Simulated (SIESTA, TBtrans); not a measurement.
# Transport through 17 atomic layers of InP(001), P-terminated, between Au(100) leads (relaxed at zero bias, lead layers held), part 2 of 2

Aim: how much does the transmission of 17 atomic layers of InP(001), P-terminated, between Au(100) leads (relaxed at zero bias, lead layers held) hang on the level of theory, and what does each level cost? The current runs along the third cell vector; the first and last atoms are layers of the leads.

SIESTA 5.4.2 and TBtrans 5.4.2; PBE, numerical atomic orbitals (DZP), PseudoDojo norm-conserving files converted to PSML; other levels are named step by step (the session's first sound run).

So far, conductance (G₀): step 5 (T(E) at 0 V, case PBE, DZP, periodic) 0.00299. Also open channels of the lead: step 5 1.92.

### Step 6. Self-consistent junction, 0 V, case basis SZP

This step: PBE, numerical atomic orbitals (SZP), PseudoDojo norm-conserving files converted to PSML; periodic run of the junction (SIESTA 5.4.2).

Changed here: basis SZP. A smaller basis is cheaper as a rule and a larger one more complete; the conductance shows what that is worth. The electrode was run again at this level first.

Input file DEV.fdf:

```
SystemLabel DEV
NumberOfAtoms 43
NumberOfSpecies 3
%block ChemicalSpeciesLabel
  1 79 Au
  2 15 P
  3 49 In
%endblock ChemicalSpeciesLabel
LatticeConstant 1.0 Ang
%block LatticeVectors
  4.170000 0.000000 0.000000
  0.000000 4.170000 0.000000
  0.000000 0.000000 51.880732
%endblock LatticeVectors
AtomicCoordinatesFormat Ang
%block AtomicCoordinatesAndAtomicSpecies
  0.000000 0.000000 1.042500 1
  2.085000 2.085000 1.042500 1
  2.085000 0.000000 3.127500 1
  0.000000 2.085000 3.127500 1
  0.000000 0.000000 5.212500 1
  2.085000 2.085000 5.212500 1
  2.085000 0.000000 7.297500 1
  0.000000 2.085000 7.297500 1
  0.000000 0.000000 9.306416 1
  2.085000 2.085000 9.301735 1
  2.085000 -0.000000 11.220860 1
  -0.000000 2.085000 11.569425 1
  0.000000 -0.000000 12.926920 2
  2.085000 -0.000000 14.461769 3
  2.085000 2.085000 15.919680 2
  -0.000000 2.085000 17.407435 3
  0.000000 -0.000000 18.887509 2
  2.085000 -0.000000 20.389001 3
  2.085000 2.085000 21.889281 2
  0.000000 2.085000 23.394447 3
  0.000000 0.000000 24.897804 2
  2.085000 -0.000000 26.401095 3
  2.085000 2.085000 27.906460 2
  0.000000 2.085000 29.406772 3
  -0.000000 -0.000000 30.908383 2
  2.085000 -0.000000 32.388137 3
  2.085000 2.085000 33.875837 2
  -0.000000 2.085000 35.333405 3
  0.000000 0.000000 36.869593 2
  2.085000 0.000000 38.229172 1
  -0.000000 2.085000 38.580653 1
  0.000000 0.000000 40.510597 1
  2.085000 2.085000 40.517765 1
  2.085000 -0.000000 42.548669 1
  0.000000 2.085000 42.550069 1
  0.000000 0.000000 44.583232 1
  2.085000 2.085000 44.583232 1
  2.085000 0.000000 46.668232 1
  0.000000 2.085000 46.668232 1
  0.000000 0.000000 48.753232 1
  2.085000 2.085000 48.753232 1
  2.085000 0.000000 50.838232 1
  0.000000 2.085000 50.838232 1
%endblock AtomicCoordinatesAndAtomicSpecies
XC.Functional GGA
XC.Authors PBE
PAO.BasisSize SZP
PAO.EnergyShift 0.01 Ry
PAO.SplitNorm 0.15
Mesh.Cutoff 300 Ry
ElectronicTemperature 300 K
Spin non-polarized
MaxSCFIterations 200
SCF.MustConverge true
SCF.DM.Tolerance 0.0001
SCF.H.Tolerance 0.001 eV
SCF.Mixer.Method Pulay
SCF.Mixer.Weight 0.05
SCF.Mixer.History 10
WriteMullikenPop 1
%block kgrid.MonkhorstPack
  6 0 0 0.0
  0 6 0 0.0
  0 0 2 0.0
%endblock kgrid.MonkhorstPack
%block TS.Elecs
  Left
  Right
%endblock TS.Elecs
%block TS.Elec.Left
  HS ELEC.TSHS
  DM-init bulk
  chemical-potential Left
  semi-inf-direction -A3
  electrode-position 1
  bulk true
  Eta 0.0001 eV
  Out-of-core true
  tbt.Out-of-core false
%endblock TS.Elec.Left
%block TS.Elec.Right
  HS ELEC.TSHS
  DM-init bulk
  chemical-potential Right
  semi-inf-direction +A3
  electrode-position end -1
  bulk true
  Eta 0.0001 eV
  Out-of-core true
  tbt.Out-of-core false
%endblock TS.Elec.Right
%block TS.ChemPots
  Left
  Right
%endblock TS.ChemPots
%block TS.ChemPot.Left
  mu V/2
  contour.eq
    begin
      C-Left
      T-Left
    end
%endblock TS.ChemPot.Left
%block TS.Contour.C-Left
  part circle
  from -130.0 eV + V/2 to -10 kT + V/2
  points 40
  method g-legendre
%endblock TS.Contour.C-Left
%block TS.Contour.T-Left
  part tail
  from prev to inf
  points 10
  method g-fermi
%endblock TS.Contour.T-Left
%block TS.ChemPot.Right
  mu -V/2
  contour.eq
    begin
      C-Right
      T-Right
    end
%endblock TS.ChemPot.Right
%block TS.Contour.C-Right
  part circle
  from -130.0 eV - V/2 to -10 kT - V/2
  points 40
  method g-legendre
%endblock TS.Contour.C-Right
%block TS.Contour.T-Right
  part tail
  from prev to inf
  points 10
  method g-fermi
%endblock TS.Contour.T-Right
TS.Elecs.Neglect.Principal true
TS.Contours.Eq.Pole 2.5 eV
%block TS.Contours.nEq
  neq
%endblock TS.Contours.nEq
%block TS.Contour.nEq.neq
  part line
  from -|V|/2 - 5 kT to |V|/2 + 5 kT
  delta 0.02 eV
  method mid-rule
%endblock TS.Contour.nEq.neq
Diag.ParallelOverK true
SaveElectrostaticPotential true
DM.UseSaveDM true
SolutionMethod diagon
TS.HS.Save true
```

Command:

```
$ OMP_NUM_THREADS=1 mpirun -n 4 siesta DEV.fdf > szp.scf0.out
```

Elapsed: 4.7 min, on 4 MPI ranks of Arm Neoverse V1, shared host; peak memory 1.4 GiB.

This step gave:

```
free energy  : -120959.5960 eV
Fermi energy : -2.557 eV
orbitals     : 531
lead step    : -0.02769 eV
```

Counted from each run's Fermi level, the end layer's on-site energies lie 0.028 eV from those of the bulk electrode, a small step on average. The largest force on an atom between the electrode layers is 0.67 eV/Å.

### Step 7. T(E) at 0 V, case basis SZP

This step: PBE, numerical atomic orbitals (SZP), PseudoDojo norm-conserving files converted to PSML; Hamiltonian of the periodic cell between leads' self-energies (TBtrans 5.4.2).

Input file TBT.fdf:

```
TS.Voltage 0 eV
TBT.HS DEV.TSHS
%block TBT.k
  12 0 0 0.0
  0 12 0 0.0
  0 0 1 0.0
%endblock TBT.k
%block TBT.Contour.line
  from -1.02 eV to 1.02 eV
  delta 0.04 eV
  method mid-rule
%endblock TBT.Contour.line
TBT.T.Bulk true
TBT.DOS.Gf true
TBT.T.Eig 0
TBT.Elecs.Eta 0.0001 eV
%include DEV.fdf
```

Command:

```
$ OMP_NUM_THREADS=1 mpirun -n 4 tbtrans TBT.fdf > szp.tbt0.out
```

Run time: 2.1 min. Hardware: 4 MPI ranks; peak memory 0.2 GiB.

This step gave:

```
transmission at the Fermi level : 0.002335
open channels of the lead       : 1.868
conductance                     : 0.002334 G₀
conductance per area            : 1.04e12 S/m²
```

One spin. The transmission by energy, zero at the Fermi level:

energy (eV), transmission and a bar:
```
   -1.000     0.0426 ################
   -0.920     0.0104 ###
   -0.800     0.0070 ##
   -0.720     0.0061 #
   -0.600     0.0066 ##
   -0.520     0.0051 #
   -0.440     0.0042 #
   -0.320     0.0034 
   -0.240     0.0029 
   -0.160     0.0026 
   -0.040     0.0023 
    0.000     0.0023 
    0.040     0.0023 
    0.160     0.0025 
    0.240     0.0028 
    0.320     0.0033 
    0.440     0.0050 #
    0.520     0.0073 ##
    0.600     0.0122 ####
    0.720     0.0311 ###########
    0.800     0.0445 #################
    0.920     0.0524 ####################
    1.000     0.0786 ##############################
```

The conductance is 0.00233 G0, 22 % under that of the case PBE, DZP, periodic. A single transverse k-point gives 80 % of T at the Fermi level, so the value hangs on the mesh. Per area that is a resistance of 0.962 Ω µm².

### Step 8. Levels compared

This step: transmission of one junction over levels of basis, functional and code, with cost (SIESTA post-processed).

The levels are set side by side. They share one geometry, unless a row names other leads, so they differ by the settings that each row names.

Times from shared hosts. Ladder, by row:

```tsv
level	program	T at E_F, sum over listed spins	conductance (G0)	r.m.s. of T(E) from the first row	core-minutes, all zero-bias steps
PBE, DZP, periodic	TBtrans	0.002962	0.00299	0	67.66
basis SZP	TBtrans	0.002335	0.002334	0.007764	27.82
```

1e-10 stands for smaller values and for energies where a level's lead has no channel. Table of transmission by energy, zero at the Fermi level:

```tsv
energy (eV)	PBE, DZP, periodic	basis SZP
-1.000	0.0411	0.0426
-0.920	0.0363	0.0104
-0.880	0.00917	0.00997
-0.800	0.00813	0.00703
-0.720	0.00692	0.00609
-0.640	0.00679	0.00602
-0.600	0.00712	0.00663
-0.520	0.00712	0.00515
-0.440	0.00572	0.00421
-0.360	0.00470	0.00370
-0.320	0.00450	0.00339
-0.240	0.00385	0.00293
-0.160	0.00336	0.00257
-0.120	0.00319	0.00246
-0.040	0.00298	0.00232
0.000	0.00296	0.00234
0.040	0.00298	0.00231
0.120	0.00307	0.00237
0.160	0.00321	0.00248
0.240	0.00370	0.00277
0.320	0.00465	0.00334
0.360	0.00532	0.00373
0.440	0.00757	0.00497
0.520	0.0122	0.00733
0.600	0.0210	0.0122
0.640	0.0269	0.0166
0.720	0.0414	0.0311
0.800	0.0473	0.0445
0.880	0.0522	0.0504
0.920	0.0615	0.0524
1.000	0.111	0.0786
```

### Step 9. Results

| Item | Value |
| --- | --- |
| conductance, PBE, DZP, periodic | 0.00299 G₀ |
| conductance, basis SZP | 0.00233 G₀ |
| largest force component left on a free atom in the relaxation shown, at its settings | 0.0974 eV/Å |

What this shows: The conductance is 0.00299 G0 by PBE, DZP, periodic and spans 0.00233 (basis SZP) to 0.00299 G0 (PBE, DZP, periodic) over the 2 levels of the ladder counted here; side tests aren't counted. So the choice matters moderately. In the case PBE, DZP, periodic the junction passes 0.16 % of what the lead's channels allow. Among rungs that give a conductance the cost spans 28 to 68 core-minutes on shared hosts, where costs within about 30 % count as alike and the number of cycles enters too; no other level comes within 10 % of the conductance by PBE, DZP, periodic. The transverse mesh and the energy step were not refined, so the conductance is not shown to be converged. The barrier is strained to the lead's lattice, with one termination and registry; semilocal functionals give it too small a gap. Spin-orbit coupling is left out. Of the session's 8 records, 1 is not shown: repeated electrode runs and relaxations, cycles of the same form as earlier ones, some side tests of settings, or summaries that rest on unsound runs.

[Logs are printed without paths, hosts, clocks, repeated set-up lines and the standing remarks that a program may print on its own settings, such as how far it seeks lower states.]

[Hosts, paths, dates, database ids (printed as entryN), source tags and the programs' standing remarks are cut or masked in the printed files.]
